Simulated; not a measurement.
# 1T-TiSe2 monolayer in a perpendicular field

Aim: how the 1T-TiSe2 monolayer screens a field along its normal, and what the field does to its bands. A positive field points along +c.

Method: plane-wave DFT, PBE-D3(BJ), built-in PAW, in the first sound run; inputs show where later runs differ.

## (1) Set-up

The cell holds 3 atoms: 2 Se and 1 Ti. Its edges and angles: a = 3.540 Å, b = 3.540 Å, c = 21.405 Å, α = 90.0°, β = 90.0°, γ = 120.0°. Vacuum lies along c.

## (2) Relaxation

The starting cell is a guess, so the in-plane lattice and the atoms are relaxed first, with the slab cut off from its images along the normal. The program lengthens the vector along the normal by itself, so c and the volume that it reports differ from the typed ones.

input.yaml

```yaml
crystal:
  lattice:
    - [3.54, 0.0, 0.0]
    - [-1.77, 3.0657299294, 0.0]
    - [0.0, 0.0, 21.4049375912]
  atoms:
    - { symbol: Se, position: [0.6666666667, 0.3333333333, 0.4204637347] }
    - { symbol: Ti, position: [0.0, 0.0, 0.5] }
    - { symbol: Se, position: [0.3333333333, 0.6666666667, 0.5795362653] }
  periodic: [true, true, false]
kpoints:
  mp_grid: { grid: [12, 12, 1] }
hamiltonian:
  xc: pbe
  dispersion: d3bj
scf:
  occupations: { method: fermi_dirac, width: 0.05 }
  convergence: { dr2_threshold: 1.0e-09 }
relax:
  f_tol: 0.004
  max_steps: 90
  cell: {}
output:
  write_potential: true
  write_density: true
  volumetric_format: npy
```

On the command line:

```sh
dft run input.yaml --threads 4 --pin off --max-ram 6144MiB --backend cpu --events-out ev --progress --plain --runs-dir out
```

Numbers of over 12 decimals in the logs are rounded to 6 here.

The log of the run:

```text
Warning: crystal.periodic: the lattice vector that does not repeat stood 0.000° off the slab's normal, 21.405 Å along it as the deck builds it. The run solves the slab on a vector along the normal, 30.610 Å long, with every atom where it was (on the deck's vector they left 18.00 Å outside them, and the widest stretch free of ions among them is 1.70 Å). A fractional position that the run reports is one of the run's ce [...]
Warning: relax.cell: scf.convergence.dr2_threshold = 1e-9 eV is looser than the 1.66952013822e-10 eV advised for a relaxation that steers and ends on the stress (1e-10 eV for each atom of the cell: 3, times the square of relax.cell.stress_2d_tol = 0.05 N/m over 13.4 Å (the atoms' height at the walk's start and 5 Å past either face), 3.730e-2 GPa, over a crystal's default 0.05). What an SCF threshold leaves in a stress goes as its square root, and in the free energy as the threshold itself, and one threshold admits the most on a small cell: [figures from the program's tests cut] Set scf.convergence.dr2_threshold to 1.66952013822e-10 eV or tighter. [rest of the remark cut]
crystal.periodic: the lattice vector that does not repeat stood 0.000° off the slab's normal, 21.405 Å along it as the deck builds it. The run solves the slab on a vector along the normal, 30.610 Å long, with every atom where it was (on the deck's vector they left 18.00 Å outside them, and the widest stretch free of ions among them is 1.70 Å). A fractional position that the run reports is one of the run's cell, which [...]
Engine: dft, aarch64-unknown-linux-gnu
Pseudopotentials: kind: paw
Pseudopotential: Se, paw, valence charge 16, recommended cutoff 420 eV (normal), Se.paw
Pseudopotential: Ti, paw, valence charge 12, recommended cutoff 420 eV (normal), Ti.paw
Functional definition: PBE
  parameter kappa = 0.804
  parameter beta = 0.066725
  exchange = pbe_x(kappa = kappa, mu = beta*pi^2/3)
  correlation = pbe_c(beta = beta)
Crystal: 3 atoms, lattice volume = 332.199 Å³
Basis set: ecut = 420 eV, 6421 PW (Γ), exchange–correlation on 48×48×432 points (8 copies of the dense FFT grid, shifted against one another)
Bands: 27, of which v1, the nominal top of the filled ones, is band 22 counted from 1 (21 counted from 0)
Symmetry: 12 space group operations
Space group: P-3m1 (ITA 164), of the structure as read, at distance tolerance 6.9e-5 Å
k-points: 19 of 144
Non-local potential: Se, projectors of the file, l = 0: 2, l = 1: 2, l = 2: 3, l = 3: 1
Non-local potential: Ti, projectors of the file, l = 0: 3, l = 1: 2, l = 2: 3, l = 3: 1
PAW form: soft (Blöchl's): semilocal exchange-correlation on the pseudo side does not see the compensation charge
PAW one-centre angular grid: Se, 590 points (default); XC on 64 Gauss nodes
PAW one-centre angular grid: Ti, 590 points (default); XC on 64 Gauss nodes
Initial density: superposition of atomic densities (neutral atoms: chi_scale 0, normalization atom), corrected by the library's trained network
Initial wavefunctions: pseudopotential atomic-orbital guess
Functional: x = pbe(κ = 0.804, μ = 0.219515), c = pbe(β = 0.066725)
SCF iter   1: F=—  HF=-13441.836390 eV  |F-HF|=—  |Δ(HF+E_count)|=         —  Δρ=8.02e-4  dr2=2.64e-3  ethr=1.77e-3  ⟨swp⟩=10.5  Hψ=2829  notcnv=0
preconditioner: auto → LDOS  [insulator: Δε(μ)=0.127 eV  Ē_g=6.619 eV  σ=0.050 eV  W_gap=0.55  n_scr=18 (ndim 8)  ℏωp=8.1 eV  f_vac=0.767  D(μ)=0.80/eV (n_scr^D=6)  ε∞_Penn≈2.5  β→1.0]
SCF iter   2: F=—  HF=-13441.834731 eV  |F-HF|=—  |Δ(HF+E_count)|=   1.66e-3  Δρ=1.04e-3  dr2=1.04e-2  ethr=6.00e-6  ⟨swp⟩=4.0  Hψ=1411  notcnv=0
SCF iter   3: F=—  HF=-13441.834038 eV  |F-HF|=—  |Δ(HF+E_count)|=   6.92e-4  Δρ=6.30e-4  dr2=3.50e-3  ethr=6.00e-6  ⟨swp⟩=2.6  Hψ=770  notcnv=0
SCF iter   4: F=—  HF=-13441.833761 eV  |F-HF|=—  |Δ(HF+E_count)|=   2.77e-4  Δρ=1.56e-4  dr2=2.26e-4  ethr=6.00e-6  ⟨swp⟩=1.7  Hψ=571  notcnv=0
SCF iter   5: F=—  HF=-13441.833746 eV  |F-HF|=—  |Δ(HF+E_count)|=   1.50e-5  Δρ=3.09e-5  dr2=6.50e-6  ethr=5.15e-7  ⟨swp⟩=2.3  Hψ=716  notcnv=0
SCF iter   6: F=—  HF=-13441.833792 eV  |F-HF|=—  |Δ(HF+E_count)|=   4.57e-5  Δρ=4.03e-6  dr2=2.61e-7  ethr=1.48e-8  ⟨swp⟩=2.4  Hψ=738  notcnv=0
SCF iter   7: F=—  HF=-13441.833851 eV  |F-HF|=—  |Δ(HF+E_count)|=   5.90e-5  Δρ=1.79e-6  dr2=1.93e-8  ethr=5.92e-10  ⟨swp⟩=3.3  Hψ=957  notcnv=0
SCF iter   8: F=-13441.833851 eV  HF=-13441.833851 eV  |F-HF|=1.13e-9  |Δ(HF+E_count)|=   6.38e-9  Δρ=3.39e-7  dr2=8.50e-10  ethr=2.27e-12  ⟨swp⟩=9.7  Hψ=3997  notcnv=0
SCF 1 converged in 8 iterations: F = -13441.833851 eV  dr2 = 8.50e-10
  greatest PAW one-centre occupation: 1.000 electrons in one spin orbital (limit 2), on the Se atom at site 2 (counted from 0), in its partial waves of l = 2
relax step   1: F+E_penalty+E_count = -13441.83385076 eV  Δ(F+E_penalty+E_count) = +0.000e0 eV  max|allowed force component| = 1.490e0 eV/Å  Δτ_max = 0.0000 Å  P = -4.163 N/m  Ω = 332.199 Å³  fix = [c, alpha, beta]  reactions: c +0.000 N/m  (8 SCF iters, accepted)
Crystal: 3 atoms, lattice volume = 328.352 Å³
Basis set: ecut = 420 eV, 6397 PW (Γ), exchange–correlation on 48×48×432 points (8 copies of the dense FFT grid, shifted against one another)
Initial density: handed on by an earlier stage of this run
Initial wavefunctions: those handed on with the density
iter 1 solved again at ethr=7.81e-4 eV; its pass at ethr=3.10e-3 eV (dr2=3.44e-1 eV) is discarded
SCF iter   1: F=—  HF=-13442.115776 eV  |F-HF|=—  |Δ(HF+E_count)|=         —  Δρ=6.30e-3  dr2=3.45e-1  ethr=7.81e-4  ⟨swp⟩=1.7  Hψ=3117  notcnv=0
preconditioner: auto → LDOS  [metal: Δε(μ)=0.060 eV  Ē_g=7.028 eV  σ=0.050 eV  W_gap=0.28  n_scr=18 (ndim 8)  ℏωp=8.2 eV  f_vac=0.781  D(μ)=0.98/eV (n_scr^D=6)  β→1.0]
SCF iter   2: F=—  HF=-13442.160367 eV  |F-HF|=—  |Δ(HF+E_count)|=   4.46e-2  Δρ=8.24e-3  dr2=6.87e-1  ethr=7.81e-4  ⟨swp⟩=3.1  Hψ=870  notcnv=0
SCF iter   3: F=—  HF=-13442.076215 eV  |F-HF|=—  |Δ(HF+E_count)|=   8.42e-2  Δρ=1.30e-3  dr2=1.09e-2  ethr=7.81e-4  ⟨swp⟩=2.5  Hψ=853  notcnv=0
SCF iter   4: F=—  HF=-13442.075151 eV  |F-HF|=—  |Δ(HF+E_count)|=   1.06e-3  Δρ=3.22e-4  dr2=4.39e-4  ethr=2.47e-5  ⟨swp⟩=2.5  Hψ=829  notcnv=0
SCF iter   5: F=—  HF=-13442.075045 eV  |F-HF|=—  |Δ(HF+E_count)|=   1.05e-4  Δρ=7.57e-5  dr2=1.19e-5  ethr=9.99e-7  ⟨swp⟩=3.8  Hψ=1115  notcnv=0
SCF iter   6: F=—  HF=-13442.075071 eV  |F-HF|=—  |Δ(HF+E_count)|=   2.58e-5  Δρ=2.44e-5  dr2=1.50e-6  ethr=2.70e-8  ⟨swp⟩=3.0  Hψ=1074  notcnv=0
SCF iter   7: F=—  HF=-13442.075132 eV  |F-HF|=—  |Δ(HF+E_count)|=   6.11e-5  Δρ=7.41e-6  dr2=1.85e-7  ethr=3.41e-9  ⟨swp⟩=4.0  Hψ=1191  notcnv=0
[...]
Basis set: ecut = 420 eV, 6325 PW (Γ), exchange–correlation on 48×48×432 points (8 copies of the dense FFT grid, shifted against one another)
iter 1 solved again at ethr=2.58e-5 eV; its pass at ethr=3.10e-3 eV (dr2=1.13e-2 eV) is discarded
SCF iter   1: F=—  HF=-13442.098067 eV  |F-HF|=—  |Δ(HF+E_count)|=         —  Δρ=1.32e-3  dr2=1.00e-2  ethr=2.58e-5  ⟨swp⟩=2.7  Hψ=2960  notcnv=0
preconditioner: auto → LDOS  [metal: Δε(μ)=0.040 eV  Ē_g=7.111 eV  σ=0.050 eV  W_gap=0.19  n_scr=18 (ndim 8)  ℏωp=8.2 eV  f_vac=0.775  D(μ)=1.14/eV (n_scr^D=6)  β→1.0]
SCF iter   2: F=—  HF=-13442.098267 eV  |F-HF|=—  |Δ(HF+E_count)|=   2.00e-4  Δρ=1.20e-3  dr2=1.36e-2  ethr=2.27e-5  ⟨swp⟩=3.0  Hψ=832  notcnv=0
SCF iter   3: F=—  HF=-13442.096957 eV  |F-HF|=—  |Δ(HF+E_count)|=   1.31e-3  Δρ=2.32e-4  dr2=5.71e-4  ethr=2.27e-5  ⟨swp⟩=2.8  Hψ=805  notcnv=0
SCF iter   4: F=—  HF=-13442.096882 eV  |F-HF|=—  |Δ(HF+E_count)|=   7.53e-5  Δρ=6.70e-5  dr2=2.75e-5  ethr=1.30e-6  ⟨swp⟩=2.9  Hψ=809  notcnv=0
SCF iter   5: F=—  HF=-13442.096912 eV  |F-HF|=—  |Δ(HF+E_count)|=   2.97e-5  Δρ=1.46e-5  dr2=5.94e-7  ethr=6.24e-8  ⟨swp⟩=3.5  Hψ=953  notcnv=0
SCF iter   6: F=—  HF=-13442.096975 eV  |F-HF|=—  |Δ(HF+E_count)|=   6.35e-5  Δρ=4.84e-6  dr2=4.37e-8  ethr=1.35e-9  ⟨swp⟩=3.7  Hψ=1151  notcnv=0
SCF iter   7: F=—  HF=-13442.096976 eV  |F-HF|=—  |Δ(HF+E_count)|=   3.22e-7  Δρ=1.17e-6  dr2=3.72e-9  ethr=9.94e-11  ⟨swp⟩=2.9  Hψ=1048  notcnv=0
SCF iter   8: F=-13442.096976 eV  HF=-13442.096976 eV  |F-HF|=3.78e-9  |Δ(HF+E_count)|=   4.38e-8  Δρ=2.84e-7  dr2=1.95e-10  ethr=2.27e-12  ⟨swp⟩=11.6  Hψ=3563  notcnv=0
SCF 3 converged in 8 iterations: F = -13442.096976 eV  dr2 = 1.95e-10
relax step   3: F+E_penalty+E_count = -13442.09697571 eV  Δ(F+E_penalty+E_count) = -2.184e-2 eV  max|allowed force component| = 3.883e-2 eV/Å  Δτ_max = 0.0530 Å  P = -0.519 N/m  Ω = 325.136 Å³  energy of the carried Pulay correction = +9.320e-5 eV  fix = [c, alpha, beta]  reactions: c -0.000 N/m  (8 SCF iters, accepted)
[...]
relax step   4: F+E_penalty+E_count = -13442.09870536 eV  Δ(F+E_penalty+E_count) = -1.730e-3 eV  max|allowed force component| = 1.170e-2 eV/Å  Δτ_max = 0.0041 Å  P = -0.159 N/m  Ω = 322.394 Å³  energy of the carried Pulay correction = +1.299e-4 eV  fix = [c, alpha, beta]  reactions: c -0.000 N/m  (8 SCF iters, accepted)
[...]
relax step   5: F+E_penalty+E_count = -13442.09889030 eV  Δ(F+E_penalty+E_count) = -1.849e-4 eV  max|allowed force component| = 7.840e-5 eV/Å  Δτ_max = 0.0018 Å  P = +0.004 N/m  Ω = 321.194 Å³  energy of the carried Pulay correction = +1.461e-4 eV  fix = [c, alpha, beta]  reactions: c +0.000 N/m  (6 SCF iters, accepted)
Initial wavefunctions: pseudopotential atomic-orbital guess (no wavefunctions were taken with the density)
iter 1 solved again at ethr=1.78e-6 eV; its pass at ethr=3.10e-3 eV (dr2=7.84e-4 eV) is discarded
SCF iter   1: F=—  HF=-13442.098609 eV  |F-HF|=—  |Δ(HF+E_count)|=         —  Δρ=1.22e-5  dr2=1.07e-7  ethr=1.78e-6  ⟨swp⟩=4.9  Hψ=4460  notcnv=0
eigensolver tolerance schedule: the retry pair's looser diagonalisation over-reported the residual by 7306.66 of it (diagonalisation noise at an unbounded share of the residual, at the tolerance the schedule requests for it); recorded, not acted on — ethr = c·dr2/N_el stays at c = 1.0e-1
preconditioner: auto → LDOS  [metal: Δε(μ)=0.056 eV  Ē_g=7.133 eV  σ=0.050 eV  W_gap=0.27  n_scr=18 (ndim 8)  ℏωp=8.3 eV  f_vac=0.776  D(μ)=1.08/eV (n_scr^D=6)  β→1.0]
SCF iter   2: F=—  HF=-13442.098704 eV  |F-HF|=—  |Δ(HF+E_count)|=   9.49e-5  Δρ=5.08e-6  dr2=2.46e-7  ethr=2.44e-10  ⟨swp⟩=5.5  Hψ=1684  notcnv=0
SCF iter   3: F=—  HF=-13442.098704 eV  |F-HF|=—  |Δ(HF+E_count)|=   9.15e-8  Δρ=2.03e-6  dr2=2.78e-8  ethr=2.44e-10  ⟨swp⟩=2.4  Hψ=962  notcnv=0
SCF iter   4: F=—  HF=-13442.098704 eV  |F-HF|=—  |Δ(HF+E_count)|=   2.12e-9  Δρ=6.82e-7  dr2=1.34e-9  ethr=6.32e-11  ⟨swp⟩=2.9  Hψ=734  notcnv=0
SCF iter   5: F=-13442.098704 eV  HF=-13442.098704 eV  |F-HF|=7.09e-10  |Δ(HF+E_count)|=   4.72e-9  Δρ=1.20e-7  dr2=6.43e-11  ethr=2.27e-12  ⟨swp⟩=14.8  Hψ=3867  notcnv=0
SCF 6 converged in 5 iterations: F = -13442.098704 eV  dr2 = 6.43e-11
relax step   6: F+E_penalty+E_count = -13442.09870406 eV  Δ(F+E_penalty+E_count) = +1.862e-4 eV  max|allowed force component| = 1.826e-5 eV/Å  Δτ_max = 0.0000 Å  P = +0.006 N/m  Ω = 321.194 Å³  fix = [c, alpha, beta]  reactions: c +0.000 N/m  stress off target by 6.46e-3 N/m on what of the cell is left free  SCF on the basis re-selected at this cell (its energy is not comparable with the rows above)  (5 SCF iters)
basis re-selected at this cell: Δ(F+E_penalty+E_count) = +1.862e-4 eV, ΔP = +0.003 N/m vs the last step (what re-selecting the basis moved, of the pressure what is left beyond the Pulay correction that the steps carried, after the strain that the cell walked since its last selection, with what the two solves' SCF thresholds leave and, on support functions, any second-order correction that the steps lacked; it is no m [...]
WARN: The output density's exchange-correlation potential varies sharply where the density is thin. Do not read a vacuum level from v_tot or v_xc, or from such a field of the output density. On a cell that repeats whose density bears no net charge and no dipole along the vacuum's axis use v_es (v_loc + v_h of the components); under efield.dipole_correction with no amplitude use v_es + v_field, which holds any externa [...]
SCF converged after 5 iterations
Free energy (F): -13442.098704 eV
Harris-Foulkes:  -13442.098704 eV  (|F-HF|=7.09e-10)
Internal energy: -13442.090491 eV  (E = F + TS)
E sigma→0 (E₀):  -13442.094597 eV
Entropy (-TS):   -0.008213 eV (-2.738 meV/atom)
Fermi energy:    -5.291283 eV
--- Per-component energies (eV) ---
  E_band       = -1576.433969
  E_kinetic    = 509.664838
  E_local      = -106091.002873  (includes V_loc(G=0)·N_el)
  E_nonlocal   = -1185.176227
  E_hartree    = 52620.254222
  E_xc         = -306.955759
  E_vxc        = -319.660874  (∫ρ·V_xc dr)
  E_paw        = -4868.896547  (= ΣΔE_a)
  E_vpaw       = 269.232489  (= ΣTr[D̂ρ^β])
  E_aug_tail   = -0.001083  (compensation charges beyond the density's cutoff)
  E_ewald      = 45880.943341
  E_disp       = -0.920402  (pairwise vdW)
  E_smearing   = -0.008213  (= −TS)
  E_closure    = -0.000000  (closes the sum)
  Σ components = -13442.098704   (vs F -13442.098704, Δ=0.00e0)
--- Forces (eV/Å), atoms counted from 1 ---
  atom   1  Se    -0.00000000    -0.00000000     0.00001826
  atom   2  Ti     0.00000000     0.00000000     0.00000000
  atom   3  Se     0.00000000     0.00000000    -0.00001826
  max |Σ_I F_I| component: 3.47e-18 eV/Å
--- 2D stress c σ (N/m, compression-positive) ---
        0.006458       0.000000      -0.000000
        0.000000       0.006458       0.000000
       -0.000000       0.000000       0.000000
  P = ½ c Tr σ = 0.0065 N/m
--- Band table (eV; the first three rows and the last of 19) ---
  k-point 0: bands = [... 18 lower, -7.3537, -6.8238, -4.7458, -4.7458, -4.6585, -4.6585, -4.4919, -1.6820, ... 1 higher]
  k-point 1: bands = [... 18 lower, -7.3344, -6.5320, -5.5872, -5.2468, -4.6447, -4.2012, -4.1368, -2.0807, ... 1 higher]
  k-point 2: bands = [... 18 lower, -7.2983, -6.8270, -6.2877, -5.7292, -4.7695, -3.8710, -3.8567, -2.6117, ... 1 higher]
  k-point 18: bands = [... 18 lower, -9.2802, -8.0342, -7.5934, -7.5934, -3.9897, -3.7669, -3.7669, -2.2672, ... 1 higher]
  the weakly bound empty levels are not read free of the cell's end (no_gap_told)
--- Relaxed structure (5 steps of the walk, 5 accepted, 1 SCFs on fresh bases) ---
  F+E_penalty+E_count = -13442.09870406 eV   max|allowed force component| = 1.826e-5 eV/Å   (the final SCF, on the basis selected at the relaxed cell)
  cell:  # Å, volume = 321.1943 Å³
    - [3.480870, 0, 0]
    - [-1.740435, 3.014522, 0]
    - [0, 0, 30.609875]
  atoms:
    - { symbol: Se, position: [0.666667, 0.333333, 0.298468] }
    - { symbol: Ti, position: [0, 0, 0.349641] }
    - { symbol: Se, position: [0.333333, 0.666667, 0.400814] }
```

Run time: 14 s. Hardware: 4 threads of Arm Neoverse V2, shared host; peak memory 0.72 GiB; 53 s of CPU time.

Step by step:

| step | energy less that of the first step (eV) | largest force component (eV/Å) | volume (Å³) |
| --- | --- | --- | --- |
| 1 | 0.0000 | 1.4901 | 332.20 |
| 2 | -0.2413 | 0.4426 | 328.35 |
| 3 | -0.2631 | 0.0388 | 325.14 |
| 4 | -0.2649 | 0.0117 | 322.39 |
| 5 | -0.2650 | 0.0001 | 321.19 |
| 6* | -0.2649 | 0.0000 | 321.19 |

Relaxation steps marked * repeat the geometry before them on a plane-wave basis chosen anew for their cell, so energy and pressure can jump there.

Forces are held to the 12 operations that the run works with; a distortion that breaks them can't arise in this run.

| cell as run | before | after | change |
| --- | --- | --- | --- |
| a (Å) | 3.540 | 3.481 | -1.7 % |
| b (Å) | 3.540 | 3.481 | -1.7 % |

The atoms that moved most (Å, along periodic axes as changes of fractional coordinates times the final cell, across vacuum about the mean position):

```
atom     dx     dy      dz  length
 Se3  0.000  0.000  -0.136   0.136
 Se1  0.000  0.000   0.136   0.136
```

The relaxed structure:

```xyz
3
Lattice="3.4809 0.0000 0.0000 -1.7404 3.0145 0.0000 0.0000 0.0000 30.6099" Properties=species:S:1:pos:R:3
Se    1.7404    1.0048    9.1361
Ti    0.0000    0.0000   10.7025
Se    0.0000    2.0097   12.2689
```

Numbers from this step:

| Quantity | Value |
| --- | --- |
| energy at zero smearing | -13442.0946 eV |

The lattice constant a goes from 3.540 to 3.481 Å.

(Continued in part 2 of 3.)

[Logs are printed without paths, hosts, clocks, repeated set-up lines and the standing remarks that a program may print on its own settings, such as how far it seeks lower states.]

[Hosts, paths, dates, database ids (printed as entryN), source tags and the programs' standing remarks are cut or masked in the printed files.]

[Maps of the electrostatic potential energy from the program leave out the sawtooth potential of an applied field or a dipole correction, so their vacuum need not be flat; planar profiles and work functions include it.]
